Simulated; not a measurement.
# How CsPt (hypothetical, P-6m2) expands on warming, part 3 of 4

How much does CsPt (hypothetical) expand with temperature? The crystal structure is hypothetical: it was made by swapping elements on a known structure type.

DFT PBE, scalar-relativistic, plane waves, PAW.

So far. Step 2 (A first coarse run): The start is under -4.1 GPa at this level and looks like a metal on this mesh. Step 5 (Tight relaxation): The residual pressure is -1.0e-5 GPa, small enough for phonons. The relaxed cell has a = 3.436, c = 5.580 Å (conventional setting).

**7. The quasi-harmonic study, k-mesh 16×16×8, q-mesh 2×2×1**

Thermal expansion follows from how the free energy of the vibrations (and of the electrons in a metal) changes with strain, so the program makes strained cells, their phonons and a fit in one run.

File input.yaml:

```yaml
crystal:
  lattice:
    - [3.4360602289, 0.0, 0.0]
    - [-1.7180301145, 2.9757154472, 0.0]
    - [0.0, 0.0, 5.5795682582]
  atoms:
    - { symbol: Cs, position: [0.0, 0.0, 0.5] }
    - { symbol: Pt, position: [0.6666666667, 0.3333333333, 0.0] }
kpoints:
  mp_grid: { grid: [16, 16, 8] }
hamiltonian:
  xc: pbe
scf:
  occupations: { method: methfessel_paxton, width: 0.15 }
output:
  eigenvalues: true
phonons:
  method: dfpt
  qmesh: [2, 2, 1]
  temperatures: { t_max: 530.0, t_step: 50 }
  thermal_expansion: {}
```

On the command line:

```
$ dft run input.yaml --threads 4 --pin off --max-ram 8192MiB --backend cpu --events-out ev --progress --plain --runs-dir out
```

Numbers of over 12 decimals in the logs are rounded to 6 here.

The program printed:

```text
The last accepted step is kept in <dir> (removed where the run ends without a failure and the disk answers)
Engine: dft, x86_64-unknown-linux-gnu
Pseudopotentials: kind: paw
Pseudopotential: Cs, paw, valence charge 9, recommended cutoff 420 eV (normal), Cs.paw
Pseudopotential: Pt, paw, valence charge 18, recommended cutoff 420 eV (normal), Pt.paw
Functional definition: PBE
  parameter kappa = 0.804
  parameter beta = 0.066725
  exchange = pbe_x(kappa = kappa, mu = beta*pi^2/3)
  correlation = pbe_c(beta = beta)
Crystal: 2 atoms, lattice volume = 57.050 Å³
Basis set: ecut = 487.2 eV, 1389 PW (Γ), exchange–correlation on 50×50×90 points (8 copies of the dense FFT grid, shifted against one another)
Bands: 18, of which v1, the nominal top of the filled ones, is band 14 counted from 1 (13 counted from 0)
Symmetry: 12 space group operations
Space group: P-6m2 (ITA 187), of the structure as read, at distance tolerance 3.8e-5 Å
k-points: 150 of 2048 (time reversal used)
Non-local potential: Cs, projectors of the file, l = 0: 3, l = 1: 2, l = 2: 2, l = 3: 2
Non-local potential: Pt, projectors of the file, l = 0: 3, l = 1: 2, l = 2: 2, l = 3: 1
PAW form: soft (Blöchl's): semilocal exchange-correlation on the pseudo side does not see the compensation charge
PAW one-centre angular grid: Cs, 194 points (default); XC on 64 Gauss nodes
PAW one-centre angular grid: Pt, 590 points (default); XC on 64 Gauss nodes
Initial density: superposition of atomic densities (neutral atoms: chi_scale 0, normalization atom), corrected by the library's trained network
Initial wavefunctions: pseudopotential atomic-orbital guess
Functional: x = pbe(κ = 0.804, μ = 0.219515), c = pbe(β = 0.066725)
SCF iter   1: F=—  HF=-18192.424315 eV  |F-HF|=—  |Δ(HF+E_count)|=         —  Δρ=2.03e-3  dr2=2.30e-3  ethr=1.77e-3  ⟨swp⟩=5.5  Hψ=13764  notcnv=0
preconditioner: auto → Resta (q_TF=auto, 2.408 Å⁻¹)  ε∞=7.3  [insulator: Δε(μ)=0.284 eV  Ē_g=8.065 eV  σ=0.150 eV  W_gap=0.75  n_scr=22 (ndim 8)  ℏωp=20.3 eV  f_vac=0.000  D(μ)=0.33/eV (n_scr^D=0)  ε∞_Penn≈7.3]
SCF iter   2: F=—  HF=-18192.424871 eV  |F-HF|=—  |Δ(HF+E_count)|=   5.56e-4  S|Δr|=    0.00e0  Δρ=1.02e-3  dr2=5.06e-4  ethr=8.52e-6  ⟨swp⟩=2.5  Hψ=4990  notcnv=0
SCF iter   3: F=—  HF=-18192.425054 eV  |F-HF|=—  |Δ(HF+E_count)|=   1.83e-4  S|Δr|=    0.00e0  Δρ=3.98e-4  dr2=1.18e-4  ethr=1.88e-6  ⟨swp⟩=2.0  Hψ=3905  notcnv=0
SCF iter   4: F=—  HF=-18192.425096 eV  |F-HF|=—  |Δ(HF+E_count)|=   4.21e-5  S|Δr|=    0.00e0  Δρ=9.42e-5  dr2=7.75e-6  ethr=4.37e-7  ⟨swp⟩=2.2  Hψ=3849  notcnv=0
SCF iter   5: F=—  HF=-18192.425098 eV  |F-HF|=—  |Δ(HF+E_count)|=   1.24e-6  S|Δr|=    0.00e0  Δρ=2.12e-5  dr2=3.16e-7  ethr=2.87e-8  ⟨swp⟩=2.0  Hψ=3863  notcnv=0
[...]
E_xc         = -435.831934
  E_vxc        = -428.849696  (∫ρ·V_xc dr)
  E_paw        = -14521.848314  (= ΣΔE_a)
  E_vpaw       = -311.138415  (= ΣTr[D̂ρ^β])
  E_aug_tail   = 0.000183  (compensation charges beyond the density's cutoff)
  E_ewald      = -2586.864401
  E_smearing   = 0.001907  (= −TS)
  E_closure    = 0.000000  (closes the sum)
  Σ components = -18192.425099   (vs F -18192.425099, Δ=0.00e0)
--- Forces (eV/Å), atoms counted from 1 ---
  atom   1  Cs     0.00000000    -0.00000000     0.00000000
  atom   2  Pt     0.00000000    -0.00000000     0.00000000
  max |Σ_I F_I| component: 6.01e-17 eV/Å
--- Stress (GPa, compression-positive) ---
       -0.032440      -0.000000       0.000000
       -0.000000      -0.032440       0.000000
        0.000000       0.000000       0.063224
  P = ⅓ Tr σ = -0.0006 GPa (-0.006 kbar)
--- Band table (eV; the first three rows and the last of 150) ---
  k-point 0: bands = [... 10 lower, 9.9549, 9.9549, 10.5046, 10.5046, 13.8988, 16.0861, 16.3658, 16.3658]
  k-point 1: bands = [... 10 lower, 9.9484, 9.9484, 10.5077, 10.5077, 13.8338, 15.6973, 16.4017, 16.4017]
  k-point 2: bands = [... 10 lower, 9.9337, 9.9337, 10.5139, 10.5139, 13.5659, 14.8898, 16.4950, 16.4950]
  k-point 149: bands = [... 10 lower, 9.7377, 9.9279, 10.1495, 12.3917, 13.5945, 16.1605, 16.8984, 17.1960]
── thermal expansion: 5 new cells, 5 in all ──
thermal expansion: relaxation of cell 2
thermal expansion: relaxation of cell 3
thermal expansion: relaxation of cell 4
thermal expansion: relaxation of cell 5
── thermal expansion: 3 new cells, 8 in all ──
thermal expansion: relaxation of cell 6
thermal expansion: lower-state search of cell 6
thermal expansion: electrons of cell 6
thermal expansion: phonons of cell 6
WARN: thermal expansion, phonons of cell 6: eigensolver did not converge (k=25): 1 band(s) unlocked after 20 sweeps at ethr=1.16e-12 eV (storage-precision floor; scheduled 1.00e-12 eV) (lowest unlocked band 17, counted from 0; max residual 1.99e-5 eV among the unlocked bands, 1.99e-5 eV over every band)
WARN: thermal expansion: eigensolver_not_converged in the phonons of 1 cell: 6
WARN: thermal expansion: vibrations_at_or_below_zero in the phonons of 1 cell: 6
this run last wrote the structure of step 1 to <dir>
--- Relaxed structure (1 steps of the walk, 1 accepted, 0 SCFs on fresh bases) ---
  F+E_penalty+E_count = -18192.42509925 eV   max|allowed force component| = 2.544e-17 eV/Å
  atoms:
    - { symbol: Cs, position: [-2.7755575615628914e-17, 0, 0.5] }
    - { symbol: Pt, position: [0.666667, 0.333333, 0.0] }
--- Thermal expansion: 8 cells in 2 rounds, 0 GPa ---
  no lower state was reached at cell 6; its state was not examined: fill_not_monotonic
  not told: vibrations stand at or below zero in cell 6 (1.500 modes a cell, the lowest at -72.9 cm⁻¹): the crystal is at no minimum there, or its k-points are too few: type the crystal that it becomes, another pressure, or a denser kpoints.mp_grid, in a new run
  eigensolver_not_converged in the phonons of 1 cell: 6
  vibrations_at_or_below_zero in the phonons of 1 cell: 6
Error: vibrations stand at or below zero in cell 6 (1.500 modes a cell, the lowest at -72.9 cm⁻¹): the crystal is at no minimum there, or its k-points are too few: type the crystal that it becomes, another pressure, or a denser kpoints.mp_grid, in a new run
[key lines of the parts left out:]
SCF converged after 10 iterations
Free energy (F): -18192.425099 eV
Fermi energy:    11.451658 eV
```

Wall time 2.1 min (4 threads of Intel Xeon 6975P-C (Granite Rapids), shared host); peak memory 1.5 GiB.

The run ended with an error.

The program's message: “vibrations stand at or below zero in cell 6 (1.500 modes a cell, the lowest at -72.9 cm⁻¹): the crystal is at no minimum there, or its k-points are too few: type the crystal that it becomes, another p …”

**8. The quasi-harmonic study, k-mesh 15×15×8, q-mesh 3×3×2**

Thermal expansion follows from how the free energy of the vibrations (and of the electrons in a metal) changes with strain, so the program makes strained cells, their phonons and a fit in one run.

Edit input.yaml of step 7 so:

```diff
@@ -9,3 +9,3 @@
 kpoints:
-  mp_grid: { grid: [16, 16, 8] }
+  mp_grid: { grid: [15, 15, 8] }
 hamiltonian:
@@ -18,3 +18,3 @@
   method: dfpt
-  qmesh: [2, 2, 1]
+  qmesh: [3, 3, 2]
   temperatures: { t_max: 530.0, t_step: 50 }
```

The program printed:

```text
The last accepted step is kept in <dir> (removed where the run ends without a failure and the disk answers)
Engine: dft, x86_64-unknown-linux-gnu
Pseudopotentials: kind: paw
Pseudopotential: Cs, paw, valence charge 9, recommended cutoff 420 eV (normal), Cs.paw
Pseudopotential: Pt, paw, valence charge 18, recommended cutoff 420 eV (normal), Pt.paw
Functional definition: PBE
  parameter kappa = 0.804
  parameter beta = 0.066725
  exchange = pbe_x(kappa = kappa, mu = beta*pi^2/3)
  correlation = pbe_c(beta = beta)
Crystal: 2 atoms, lattice volume = 57.050 Å³
Basis set: ecut = 487.2 eV, 1389 PW (Γ), exchange–correlation on 50×50×90 points (8 copies of the dense FFT grid, shifted against one another)
Bands: 18, of which v1, the nominal top of the filled ones, is band 14 counted from 1 (13 counted from 0)
Symmetry: 12 space group operations
Space group: P-6m2 (ITA 187), of the structure as read, at distance tolerance 3.8e-5 Å
k-points: 135 of 1800 (time reversal used)
Non-local potential: Cs, projectors of the file, l = 0: 3, l = 1: 2, l = 2: 2, l = 3: 2
Non-local potential: Pt, projectors of the file, l = 0: 3, l = 1: 2, l = 2: 2, l = 3: 1
PAW form: soft (Blöchl's): semilocal exchange-correlation on the pseudo side does not see the compensation charge
PAW one-centre angular grid: Cs, 194 points (default); XC on 64 Gauss nodes
PAW one-centre angular grid: Pt, 590 points (default); XC on 64 Gauss nodes
Initial density: superposition of atomic densities (neutral atoms: chi_scale 0, normalization atom), corrected by the library's trained network
Initial wavefunctions: pseudopotential atomic-orbital guess
Functional: x = pbe(κ = 0.804, μ = 0.219515), c = pbe(β = 0.066725)
SCF iter   1: F=—  HF=-18192.416335 eV  |F-HF|=—  |Δ(HF+E_count)|=         —  Δρ=1.85e-3  dr2=1.85e-3  ethr=1.77e-3  ⟨swp⟩=5.5  Hψ=12345  notcnv=0
preconditioner: auto → Kerker (q_TF=auto, 2.408 Å⁻¹)  [metal: Δε(μ)=0.019 eV  Ē_g=8.060 eV  σ=0.150 eV  W_gap=0.11  n_scr=22 (ndim 8)  ℏωp=20.3 eV  f_vac=0.000  D(μ)=1.27/eV (n_scr^D=2)]
SCF iter   2: F=—  HF=-18192.417006 eV  |F-HF|=—  |Δ(HF+E_count)|=   6.71e-4  S|Δr|=    0.00e0  Δρ=1.09e-3  dr2=7.08e-4  ethr=6.86e-6  ⟨swp⟩=2.8  Hψ=4970  notcnv=0
SCF iter   3: F=—  HF=-18192.417124 eV  |F-HF|=—  |Δ(HF+E_count)|=   1.18e-4  S|Δr|=    0.00e0  Δρ=5.80e-4  dr2=2.48e-4  ethr=2.62e-6  ⟨swp⟩=1.4  Hψ=2676  notcnv=0
SCF iter   4: F=—  HF=-18192.417201 eV  |F-HF|=—  |Δ(HF+E_count)|=   7.64e-5  S|Δr|=    0.00e0  Δρ=1.82e-4  dr2=3.28e-5  ethr=9.18e-7  ⟨swp⟩=2.2  Hψ=3263  notcnv=0
SCF iter   5: F=—  HF=-18192.417196 eV  |F-HF|=—  |Δ(HF+E_count)|=   4.42e-6  S|Δr|=    0.00e0  Δρ=6.05e-5  dr2=5.98e-6  ethr=1.22e-7  ⟨swp⟩=2.2  Hψ=3328  notcnv=0
[...]
E_xc         = -435.819472
  E_vxc        = -428.834233  (∫ρ·V_xc dr)
  E_paw        = -14521.847619  (= ΣΔE_a)
  E_vpaw       = -311.136212  (= ΣTr[D̂ρ^β])
  E_aug_tail   = 0.000183  (compensation charges beyond the density's cutoff)
  E_ewald      = -2586.864401
  E_smearing   = -0.002532  (= −TS)
  E_closure    = -0.000000  (closes the sum)
  Σ components = -18192.417195   (vs F -18192.417195, Δ=0.00e0)
--- Forces (eV/Å), atoms counted from 1 ---
  atom   1  Cs     0.00000000    -0.00000000     0.00000000
  atom   2  Pt     0.00000000    -0.00000000     0.00000000
  max |Σ_I F_I| component: 6.13e-17 eV/Å
--- Stress (GPa, compression-positive) ---
        0.001253      -0.000000       0.000000
        0.000000       0.001253       0.000000
        0.000000       0.000000      -0.001369
  P = ⅓ Tr σ = 0.0004 GPa (0.004 kbar)
--- Band table (eV; the first three rows and the last of 135) ---
  k-point 0: bands = [... 10 lower, 9.9492, 9.9492, 10.5006, 10.5006, 13.8992, 16.0854, 16.3668, 16.3668]
  k-point 1: bands = [... 10 lower, 9.9427, 9.9427, 10.5037, 10.5037, 13.8342, 15.6966, 16.4027, 16.4027]
  k-point 2: bands = [... 10 lower, 9.9280, 9.9280, 10.5099, 10.5099, 13.5662, 14.8892, 16.4959, 16.4959]
  k-point 134: bands = [... 10 lower, 9.7666, 9.8913, 10.1151, 12.3949, 13.5464, 16.3662, 16.9511, 17.1371]
── thermal expansion: 5 new cells, 5 in all ──
thermal expansion: relaxation of cell 2
thermal expansion: relaxation of cell 3
thermal expansion: relaxation of cell 4
thermal expansion: relaxation of cell 5
── thermal expansion: 3 new cells, 8 in all ──
thermal expansion: relaxation of cell 6
thermal expansion: lower-state search of cell 6
thermal expansion: electrons of cell 6
thermal expansion: phonons of cell 6
WARN: thermal expansion, phonons of cell 6: eigensolver did not converge (k=25): 1 band(s) unlocked after 20 sweeps at ethr=1.12e-12 eV (storage-precision floor; scheduled 1.00e-12 eV) (lowest unlocked band 17, counted from 0; max residual 7.08e-1 eV among the unlocked bands, 7.08e-1 eV over every band)
WARN: thermal expansion: eigensolver_not_converged in the phonons of 1 cell: 6
WARN: thermal expansion: vibrations_at_or_below_zero in the phonons of 1 cell: 6
this run last wrote the structure of step 1 to <dir>
--- Relaxed structure (1 steps of the walk, 1 accepted, 0 SCFs on fresh bases) ---
  F+E_penalty+E_count = -18192.41719534 eV   max|allowed force component| = 2.718e-17 eV/Å
  atoms:
    - { symbol: Cs, position: [-2.7755575615628914e-17, 0, 0.5] }
    - { symbol: Pt, position: [0.666667, 0.333333, 0.0] }
--- Thermal expansion: 8 cells in 2 rounds, 0 GPa ---
  no lower state was reached at cell 6; its state was not examined: fill_not_monotonic
  not told: vibrations stand at or below zero in cell 6 (1.778 modes a cell, the lowest at -79.0 cm⁻¹): the crystal is at no minimum there, or its k-points are too few: type the crystal that it becomes, another pressure, or a denser kpoints.mp_grid, in a new run
  eigensolver_not_converged in the phonons of 1 cell: 6
  vibrations_at_or_below_zero in the phonons of 1 cell: 6
Error: vibrations stand at or below zero in cell 6 (1.778 modes a cell, the lowest at -79.0 cm⁻¹): the crystal is at no minimum there, or its k-points are too few: type the crystal that it becomes, another pressure, or a denser kpoints.mp_grid, in a new run
[key lines of the parts left out:]
SCF converged after 10 iterations
Free energy (F): -18192.417195 eV
Fermi energy:    11.307573 eV
```

The job ended after 5.8 min (4 threads; peak memory 2.1 GiB).

The run ended with an error.

The program's message: “vibrations stand at or below zero in cell 6 (1.778 modes a cell, the lowest at -79.0 cm⁻¹): the crystal is at no minimum there, or its k-points are too few: type the crystal that it becomes, another p …”

[end of part 3 of 4]

[Logs are printed without paths, hosts, clocks, repeated set-up lines and the standing remarks that a program may print on its own settings, such as how far it seeks lower states.]

[Hosts, paths, dates, database ids (printed as entryN), source tags and the programs' standing remarks are cut or masked in the printed files.]

[A step with changed settings may run another functional than the one named; its input shows which.]
